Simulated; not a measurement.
# A CdSe/CdS heterostructure: alignment and tunnelling

Is the second crystal in CdSe/CdS a barrier for electrons, for holes, or both? The lead is CdSe zinc blende(001) and the layer set into it CdS zinc blende(001), on a common net of side 4.2 Å (-4.2 % and +0.0 % against typed lattice constants near PBE's). Layer spacings come from each crystal relaxed along the normal on that net, and the joins take bond lengths estimated from both crystals. The first steps treat the bulk crystals alone. PBEsol has lattice constants of its own, so the true strain differs. A measured valence offset exists (0.42 eV, CdSe higher) and is compared at the end.

Calculated with an electronic-structure code; PBEsol DFT, plane waves, PAW files, in the first sound run; inputs show where later runs differ.

## (1) Starting point

Symmetry: I-4m2, No. 119, tetragonal system. Conventional cell: a = 4.200 Å, b = 4.200 Å, c = 6.382 Å, α = 90.00°, β = 90.00°, γ = 90.00°. Nearest to Cd lie 4 Se at 2.64 Å. Nearest to Se lie 4 Cd at 2.64 Å. Farther neighbours and most contacts between anions are not listed.

## (2) Relaxing along the normal, strain -0.042, crystal CdSe zinc blende(001)

The crystal is held to the common net and relaxed along the normal.

Contents of input.yaml:

```yaml
crystal:
  lattice:
    - [4.2, 0.0, 0.0]
    - [0.0, 4.2, 0.0]
    - [0.0, 0.0, 6.3822121266]
  atoms:
    - { symbol: Cd, position: [0.0, 0.0, 0.0] }
    - { symbol: Se, position: [0.5, 0.0, 0.25] }
    - { symbol: Cd, position: [0.5, 0.5, 0.5] }
    - { symbol: Se, position: [0.0, 0.5, 0.75] }
kpoints:
  mp_grid: { grid: [6, 6, 4] }
scf:
  occupations: { method: fixed }
  max_iter: 120
hamiltonian:
  xc: pbesol
output: {}
relax:
  f_tol: 0.01
  max_steps: 40
  cell: { fix: [a, b, angles] }
```

Command:

```console
$ dft run input.yaml --threads 4 --pin off --max-ram 16384MiB --backend cpu --events-out ev --progress --plain --runs-dir out
```

Numbers of over 12 decimals in the logs are rounded to 6 here.

Output:

```text
Engine: dft, aarch64-unknown-linux-gnu
Pseudopotentials: kind: paw
Pseudopotential: Cd, paw, valence charge 20, recommended cutoff 420 eV (normal), Cd.paw
Pseudopotential: Se, paw, valence charge 16, recommended cutoff 420 eV (normal), Se.paw
Functional definition: PBEsol
  exchange = pbesol_x
  correlation = pbesol_c
Crystal: 4 atoms, lattice volume = 112.582 Å³
Basis set: ecut = 420 eV, 2185 PW (Γ), exchange–correlation on 60×60×90 points (8 copies of the dense FFT grid, shifted against one another)
Bands: 44, of which v1, the nominal top of the filled ones, is band 36 counted from 1 (35 counted from 0)
Symmetry: 16 space group operations
Space group: I-4m2 (ITA 119), of the structure as read, at distance tolerance 4.8e-5 Å
k-points: 30 of 144 (time reversal used)
Non-local potential: Cd, projectors of the file, l = 0: 3, l = 1: 2, l = 2: 2, l = 3: 1
Non-local potential: Se, projectors of the file, l = 0: 2, l = 1: 2, l = 2: 3, l = 3: 1
PAW form: soft (Blöchl's): semilocal exchange-correlation on the pseudo side does not see the compensation charge
PAW frozen core: Cd, regenerated for the run's functional, and the local potential with it (the file was generated under x = pbe(κ = 0.804, μ = 0.219515), c = pbe(β = 0.066725))
PAW frozen core: Se, regenerated for the run's functional, and the local potential with it (the file was generated under x = pbe(κ = 0.804, μ = 0.219515), c = pbe(β = 0.066725))
PAW one-centre angular grid: Cd, 590 points (default); XC on 64 Gauss nodes
PAW one-centre angular grid: Se, 590 points (default); XC on 64 Gauss nodes
Initial density: superposition of atomic densities (neutral atoms: chi_scale 0, normalization atom), corrected by the library's trained network
Initial wavefunctions: pseudopotential atomic-orbital guess
Functional: x = pbesol(κ = 0.804, μ = 0.123457), c = pbesol(β = 0.046)
SCF iter   1: F=—  HF=-27218.797355 eV  |F-HF|=—  |Δ(HF+E_count)|=         —  Δρ=4.23e-3  dr2=2.45e-2  ethr=1.77e-3  ⟨swp⟩=4.8  Hψ=4028  notcnv=0  defer=171
preconditioner: auto → Resta (q_TF=auto, 2.532 Å⁻¹)  ε∞=4.1  [insulator: Δε(μ)=0.337 eV  Ē_g=12.000 eV  n_scr=36 (ndim 8)  ℏωp=21.0 eV  f_vac=0.202  ε∞_Penn≈4.1]
SCF iter   2: F=—  HF=-27218.791043 eV  |F-HF|=—  |Δ(HF+E_count)|=   6.31e-3  Δρ=1.60e-3  dr2=4.56e-3  ethr=3.40e-5  ⟨swp⟩=2.5  Hψ=2347  notcnv=0  defer=180
SCF iter   3: F=—  HF=-27218.790272 eV  |F-HF|=—  |Δ(HF+E_count)|=   7.71e-4  Δρ=5.43e-4  dr2=5.33e-4  ethr=6.33e-6  ⟨swp⟩=2.0  Hψ=1593  notcnv=0  defer=150
automatic band count: iteration 3 solves 43 bands in place of 44: the levels show a gap, and the empty bands left out lie too high to hold charge; the band table lists the bands solved (type scf.n_extra_bands for more)
SCF iter   4: F=—  HF=-27218.790429 eV  |F-HF|=—  |Δ(HF+E_count)|=   1.57e-4  Δρ=1.85e-4  dr2=5.52e-5  ethr=7.40e-7  ⟨swp⟩=2.0  Hψ=1829  notcnv=0  defer=150
SCF iter   5: F=—  HF=-27218.790525 eV  |F-HF|=—  |Δ(HF+E_count)|=   9.61e-5  Δρ=7.02e-5  dr2=5.97e-6  ethr=7.67e-8  ⟨swp⟩=2.0  Hψ=1774  notcnv=0  defer=67
SCF iter   6: F=—  HF=-27218.790530 eV  |F-HF|=—  |Δ(HF+E_count)|=   4.74e-6  Δρ=2.59e-5  dr2=6.04e-7  ethr=8.29e-9  ⟨swp⟩=2.1  Hψ=2248  notcnv=0  defer=96
SCF iter   7: F=-27218.790531 eV  HF=-27218.790531 eV  |F-HF|=5.74e-8  |Δ(HF+E_count)|=   1.01e-6  Δρ=4.32e-6  dr2=2.15e-8  ethr=1.39e-10  ⟨swp⟩=4.1  Hψ=4262  notcnv=0
SCF 1 converged in 7 iterations: F = -27218.790531 eV  dr2 = 2.15e-8
  greatest PAW one-centre occupation: 1.000 electrons in one spin orbital (limit 2), on the Cd atom at site 2 (counted from 0), in its partial waves of l = 0
relax step   1: F+E_penalty+E_count = -27218.79053122 eV  Δ(F+E_penalty+E_count) = +0.000e0 eV  max|allowed force component| = 1.323e-17 eV/Å  Δτ_max = 0.0000 Å  P = -0.169 GPa  Ω = 112.582 Å³  fix = [a, b, alpha, beta, gamma]  reactions: a +0.339, b +0.339 GPa  (7 SCF iters, dr2 threshold 1.00e-7 eV, accepted)
Crystal: 4 atoms, lattice volume = 110.698 Å³
Basis set: ecut = 420 eV, 2153 PW (Γ), exchange–correlation on 60×60×90 points (8 copies of the dense FFT grid, shifted against one another)
Initial density: handed on by an earlier stage of this run
Initial wavefunctions: those handed on with the density
iter 1 solved again at ethr=7.20e-7 eV; its pass at ethr=3.10e-3 eV (dr2=5.18e-4 eV) is discarded
SCF iter   1: F=—  HF=-27218.797524 eV  |F-HF|=—  |Δ(HF+E_count)|=         —  Δρ=7.12e-4  dr2=5.26e-4  ethr=7.20e-7  ⟨swp⟩=2.2  Hψ=5984  notcnv=0  defer=88
automatic band count: iteration 1 solves 41 bands in place of 44: the levels show a gap, and the empty bands left out lie too high to hold charge; the band table lists the bands solved (type scf.n_extra_bands for more)
preconditioner: auto → Resta (q_TF=auto, 2.540 Å⁻¹)  ε∞=4.6  [insulator: Δε(μ)=0.433 eV  Ē_g=11.093 eV  n_scr=36 (ndim 8)  ℏωp=21.2 eV  f_vac=0.189  ε∞_Penn≈4.6]
SCF iter   2: F=—  HF=-27218.797460 eV  |F-HF|=—  |Δ(HF+E_count)|=   6.33e-5  Δρ=4.29e-4  dr2=1.97e-4  ethr=7.20e-7  ⟨swp⟩=1.0  Hψ=1201  notcnv=0  defer=61
SCF iter   3: F=—  HF=-27218.797469 eV  |F-HF|=—  |Δ(HF+E_count)|=   8.73e-6  Δρ=8.87e-5  dr2=1.27e-5  ethr=2.74e-7  ⟨swp⟩=2.1  Hψ=1742  notcnv=0  defer=38
SCF iter   4: F=—  HF=-27218.797471 eV  |F-HF|=—  |Δ(HF+E_count)|=   1.97e-6  Δρ=3.73e-5  dr2=2.18e-6  ethr=1.76e-8  ⟨swp⟩=2.0  Hψ=2096  notcnv=0  defer=85
SCF iter   5: F=-27218.797473 eV  HF=-27218.797473 eV  |F-HF|=2.94e-7  |Δ(HF+E_count)|=   1.36e-6  Δρ=1.32e-5  dr2=1.83e-7  ethr=5.56e-10  ⟨swp⟩=4.3  Hψ=4568  notcnv=0
SCF 2 converged in 5 iterations: F = -27218.797473 eV  dr2 = 1.83e-7
relax step   2: F+E_penalty+E_count = -27218.79747281 eV  Δ(F+E_penalty+E_count) = -6.942e-3 eV  max|allowed force component| = 2.364e-17 eV/Å  Δτ_max = 0.0000 Å  P = +0.786 GPa  Ω = 110.698 Å³  energy of the carried Pulay correction = +3.019e-4 eV  fix = [a, b, alpha, beta, gamma]  reactions: a +1.146, b +1.146 GPa  (5 SCF iters, dr2 threshold 4.00e-7 eV, accepted)
Crystal: 4 atoms, lattice volume = 110.796 Å³
Basis set: ecut = 420 eV, 2169 PW (Γ), exchange–correlation on 60×60×90 points (8 copies of the dense FFT grid, shifted against one another)
iter 1 solved again at ethr=7.15e-9 eV; its pass at ethr=3.10e-3 eV (dr2=5.15e-6 eV) is discarded
SCF iter   1: F=—  HF=-27218.797451 eV  |F-HF|=—  |Δ(HF+E_count)|=         —  Δρ=4.00e-5  dr2=1.25e-6  ethr=7.15e-9  ⟨swp⟩=2.8  Hψ=5002  notcnv=0  defer=30
automatic band count: iteration 1 solves 41 bands in place of 44: the levels show a gap, and the empty bands left out lie too high to hold charge; the band table lists the bands solved (type scf.n_extra_bands for more)
preconditioner: auto → Resta (q_TF=auto, 2.539 Å⁻¹)  ε∞=4.6  [insulator: Δε(μ)=0.436 eV  Ē_g=11.084 eV  n_scr=36 (ndim 8)  ℏωp=21.2 eV  f_vac=0.190  ε∞_Penn≈4.6]
SCF iter   2: F=—  HF=-27218.797476 eV  |F-HF|=—  |Δ(HF+E_count)|=   2.50e-5  Δρ=2.39e-5  dr2=4.34e-7  ethr=1.74e-9  ⟨swp⟩=2.2  Hψ=2105  notcnv=0  defer=30
SCF iter   3: F=—  HF=-27218.797476 eV  |F-HF|=—  |Δ(HF+E_count)|=   6.56e-9  Δρ=4.00e-6  dr2=2.00e-8  ethr=6.02e-10  ⟨swp⟩=2.0  Hψ=1740  notcnv=0  defer=30
SCF iter   4: F=-27218.797476 eV  HF=-27218.797476 eV  |F-HF|=3.42e-10  |Δ(HF+E_count)|=  9.17e-10  Δρ=1.16e-6  dr2=2.09e-9  ethr=1.44e-11  ⟨swp⟩=4.0  Hψ=4570  notcnv=0
SCF 3 converged in 4 iterations: F = -27218.797476 eV  dr2 = 2.09e-9
relax step   3: F+E_penalty+E_count = -27218.79747615 eV  Δ(F+E_penalty+E_count) = -3.340e-6 eV  max|allowed force component| = 1.908e-17 eV/Å  Δτ_max = 0.0000 Å  P = +0.734 GPa  Ω = 110.796 Å³  energy of the carried Pulay correction = +2.862e-4 eV  fix = [a, b, alpha, beta, gamma]  reactions: a +1.102, b +1.102 GPa  (4 SCF iters, dr2 threshold 1.04e-8 eV, accepted)
Initial wavefunctions: pseudopotential atomic-orbital guess (no wavefunctions were taken with the density)
iter 1 solved again at ethr=8.19e-8 eV; its pass at ethr=3.10e-3 eV (dr2=5.90e-5 eV) is discarded
SCF iter   1: F=—  HF=-27218.797160 eV  |F-HF|=—  |Δ(HF+E_count)|=         —  Δρ=3.00e-5  dr2=1.67e-7  ethr=8.19e-8  ⟨swp⟩=3.0  Hψ=7129  notcnv=0  defer=180
preconditioner: auto → Resta (q_TF=auto, 2.539 Å⁻¹)  ε∞=4.1  [insulator: Δε(μ)=0.436 eV  Ē_g=12.115 eV  n_scr=36 (ndim 8)  ℏωp=21.2 eV  f_vac=0.191  ε∞_Penn≈4.1]
SCF iter   2: F=—  HF=-27218.797191 eV  |F-HF|=—  |Δ(HF+E_count)|=   3.13e-5  Δρ=1.44e-5  dr2=4.39e-8  ethr=2.31e-10  ⟨swp⟩=2.0  Hψ=2282  notcnv=0  defer=149
SCF iter   3: F=—  HF=-27218.797191 eV  |F-HF|=—  |Δ(HF+E_count)|=   3.93e-8  Δρ=3.85e-6  dr2=3.11e-9  ethr=6.10e-11  ⟨swp⟩=2.4  Hψ=1814  notcnv=0  defer=149
SCF iter   4: F=—  HF=-27218.797191 eV  |F-HF|=—  |Δ(HF+E_count)|=   2.89e-9  Δρ=3.02e-7  dr2=6.84e-11  ethr=4.32e-12  ⟨swp⟩=2.2  Hψ=1886  notcnv=0  defer=149
SCF iter   5: F=-27218.797191 eV  HF=-27218.797191 eV  |F-HF|=7.28e-12  |Δ(HF+E_count)|=  4.37e-11  Δρ=8.60e-8  dr2=9.08e-12  ethr=1.00e-12  ⟨swp⟩=4.0  Hψ=4287  notcnv=0
SCF 4 converged in 5 iterations: F = -27218.797191 eV  dr2 = 9.08e-12
relax step   4: F+E_penalty+E_count = -27218.79719086 eV  Δ(F+E_penalty+E_count) = +2.853e-4 eV  max|allowed force component| = 1.908e-17 eV/Å  Δτ_max = 0.0000 Å  P = +0.735 GPa  Ω = 110.796 Å³  fix = [a, b, alpha, beta, gamma]  reactions: a +1.103, b +1.103 GPa  stress off target by 4.40e-4 GPa on what of the cell is left free  SCF on the basis re-selected at this cell (its energy is not comparable with the rows above)  (5 SCF iters)
basis re-selected at this cell: Δ(F+E_penalty+E_count) = +2.853e-4 eV, ΔP = +0.001 GPa vs the last step (what re-selecting the basis moved, of the pressure what is left beyond the Pulay correction that the steps carried, after the strain that the cell walked since its last selection, with what the two solves' SCF thresholds leave and, on support functions, any second-order correction that the steps lacked; it is no m [...]
SCF converged after 5 iterations
Free energy (F): -27218.797191 eV
Harris-Foulkes:  -27218.797191 eV  (|F-HF|=7.28e-12)
Internal energy: -27218.797191 eV  (E = F + TS)
E sigma→0 (E₀):  -27218.797191 eV
Fermi energy:    7.630328 eV
--- Per-component energies (eV) ---
  E_band       = -1776.107355
  E_kinetic    = 1247.742284
  E_local      = -12677.812311  (includes V_loc(G=0)·N_el)
  E_nonlocal   = -1112.233356
  E_hartree    = 6023.940695
  E_xc         = -557.454241
  E_vxc        = -638.121754  (∫ρ·V_xc dr)
  E_paw        = -11763.497484  (= ΣΔE_a)
  E_vpaw       = -643.562655  (= ΣTr[D̂ρ^β])
  E_aug_tail   = -0.001140  (compensation charges beyond the density's cutoff)
  E_ewald      = -8382.182459
  E_core_change = 2.700820  (= ΣΔE_core)
  E_smearing   = -0.000000  (= −TS)
  E_closure    = -0.000000  (closes the sum)
  Σ components = -27218.797191   (vs F -27218.797191, Δ=0.00e0)
--- Forces (eV/Å), atoms counted from 1 ---
  atom   1  Cd    -0.00000000    -0.00000000    -0.00000000
  atom   2  Se    -0.00000000     0.00000000    -0.00000000
  atom   3  Cd    -0.00000000    -0.00000000    -0.00000000
  atom   4  Se     0.00000000     0.00000000    -0.00000000
  max |Σ_I F_I| component: 9.02e-17 eV/Å
--- Stress (GPa, compression-positive) ---
        1.102965       0.000000      -0.000000
        0.000000       1.102965      -0.000000
       -0.000000      -0.000000      -0.000440
  P = ⅓ Tr σ = 0.7352 GPa (7.352 kbar)
--- Relaxed structure (3 steps of the walk, 3 accepted, 1 SCFs on fresh bases) ---
  F+E_penalty+E_count = -27218.79719086 eV   max|allowed force component| = 1.908e-17 eV/Å   (the final SCF, on the basis selected at the relaxed cell)
  cell:  # Å, volume = 110.7957 Å³
    - [4.2, 0.0, 0]
    - [0.0, 4.2, 0]
    - [0, 0, 6.280933]
  atoms:
    - { symbol: Cd, position: [0, 0, 0] }
    - { symbol: Se, position: [0.5, 0, 0.250000] }
    - { symbol: Cd, position: [0.5, 0.5, 0.500000] }
    - { symbol: Se, position: [0, 0.5, 0.75] }
```

It took 7.9 s on 4 threads of Arm Neoverse V2, shared host; peak memory 0.45 GiB.

The steps of the relaxation:

| step | energy less that of the first step (eV) | largest force component (eV/Å) | pressure (GPa) | volume (Å³) |
| --- | --- | --- | --- | --- |
| 1 | 0.0000 | 0.0000 | -0.17 | 112.58 |
| 2 | -0.0069 | 0.0000 | 0.79 | 110.70 |
| 3 | -0.0069 | 0.0000 | 0.73 | 110.80 |
| 4* | -0.0067 | 0.0000 | 0.74 | 110.80 |

Relaxation steps marked * repeat the geometry before them on a plane-wave basis chosen anew for their cell, so energy and pressure can jump there.

Forces are held to the 16 operations that the run works with; a distortion that breaks them can't arise in this run.

| conventional cell, symmetrised | before | after | change |
| --- | --- | --- | --- |
| a (Å) | 4.200 | 4.200 | +0.0 % |
| b (Å) | 4.200 | 4.200 | +0.0 % |
| c (Å) | 6.382 | 6.281 | -1.6 % |
| volume (Å³/atom) | 28.15 | 27.70 | -1.6 % |

Final coordinates:

```xyz
4
Lattice="4.2000 0.0000 0.0000 0.0000 4.2000 0.0000 0.0000 0.0000 6.2809" Properties=species:S:1:pos:R:3 pbc="T T T"
Cd    0.0000    0.0000    0.0000
Se    2.1000    0.0000    1.5702
Cd    2.1000    2.1000    3.1405
Se    0.0000    2.1000    4.7107
```

Numbers from this step:

```yaml
free_energy: -27218.7972 eV
fermi_energy: 7.630 eV
pressure: 0.7352 GPa
```

## (3) Band edges, strain -0.042, crystal CdSe zinc blende(001)

The band edges of this cell are searched, off the mesh as well.

input.yaml, as its differences from that of step 2:

```diff
@@ -4,3 +4,3 @@
     - [0.0, 4.2, 0.0]
-    - [0.0, 0.0, 6.3822121266]
+    - [0.0, 0.0, 6.2809331914]
   atoms:
@@ -12,2 +12,3 @@
   mp_grid: { grid: [6, 6, 4] }
+  band_path: { path: [VBM, CBM], npoints: 24 }
 scf:
@@ -17,6 +18,7 @@
   xc: pbesol
-output: {}
-relax:
-  f_tol: 0.01
-  max_steps: 40
-  cell: { fix: [a, b, angles] }
+output:
+  eigenvalues: true
+checkpoint:
+  write: CdSe.run
+  compress: false
+  write_wavefunctions: false
```

Output:

```text
[...]
Crystal: 4 atoms, lattice volume = 110.796 Å³
Basis set: ecut = 420 eV, 2169 PW (Γ)
Bands: 44, of which v1, the nominal top of the filled ones, is band 36 counted from 1 (35 counted from 0)
Symmetry: 16 space group operations
[...]
k-points: 30 of 144 (time reversal used)
[...]
SCF iter   1: F=—  HF=-27218.803746 eV  |F-HF|=—  |Δ(HF+E_count)|=         —  Δρ=4.22e-3  dr2=2.37e-2  ethr=1.77e-3  ⟨swp⟩=4.9  Hψ=4021  notcnv=0  defer=172
[...]
SCF iter   7: F=-27218.797202 eV  HF=-27218.797202 eV  |F-HF|=3.30e-8  |Δ(HF+E_count)|=   1.49e-6  Δρ=5.97e-6  dr2=3.64e-8  ethr=1.39e-10  ⟨swp⟩=9.0  Hψ=5289  notcnv=0
SCF 1 converged in 7 iterations: F = -27218.797202 eV  dr2 = 3.64e-8
[...]
NSCF: frozen V_eff on 40 k-points
[...]
SCF converged after 7 iterations
Free energy (F): -27218.797202 eV
[...]
Internal energy: -27218.797202 eV  (E = F + TS)
E sigma→0 (E₀):  -27218.797202 eV
Fermi energy:    7.630294 eV
[...]
--- Band table (eV; the first three rows and the last of 30) ---
  k-point 0: bands = [... 32 lower, 5.8082, 7.4294, 7.6303, 7.6303, 8.0665, 10.6853, 11.5794, 13.4501, ... 4 higher]
  k-point 1: bands = [... 32 lower, 6.0293, 6.1698, 7.2938, 7.2938, 9.4023, 10.8547, 11.6297, 12.8103, ... 4 higher]
  k-point 2: bands = [... 32 lower, 6.6091, 6.6091, 6.6091, 6.6091, 10.7219, 10.7219, 11.8997, 11.8997, ... 4 higher]
  k-point 29: bands = [... 32 lower, 5.2193, 5.2193, 5.2847, 5.2847, 12.4135, 12.4135, 12.5051, 12.5051, ... 4 higher]
```

Elapsed: 11 s, on 4 threads; peak memory 0.44 GiB; 42 s of CPU time.

Numbers from this step:

```yaml
gap_on_the_k_mesh: 0.4362 eV
gap_on_path: 0.4362 eV, by band count; negative where bands overlap
edge_places_on_path: 0, 0 1/A along the path
```

Levels at VBM (eV): -7.81, -7.75, -7.75, -7.64, -7.62, -7.57, -7.32, -4.46, -1.82, -1.82, -0.20, 0.00, 0.00, 0.44, 3.06, 3.95, 5.82, 5.82, 5.82.

The searched edges give 0.436 eV, as on the mesh.

[end of part 1 of 5]

[Logs are printed without paths, hosts, clocks, repeated set-up lines and the standing remarks that a program may print on its own settings, such as how far it seeks lower states.]

[Hosts, paths, dates, database ids (printed as entryN), source tags and the programs' standing remarks are cut or masked in the printed files.]
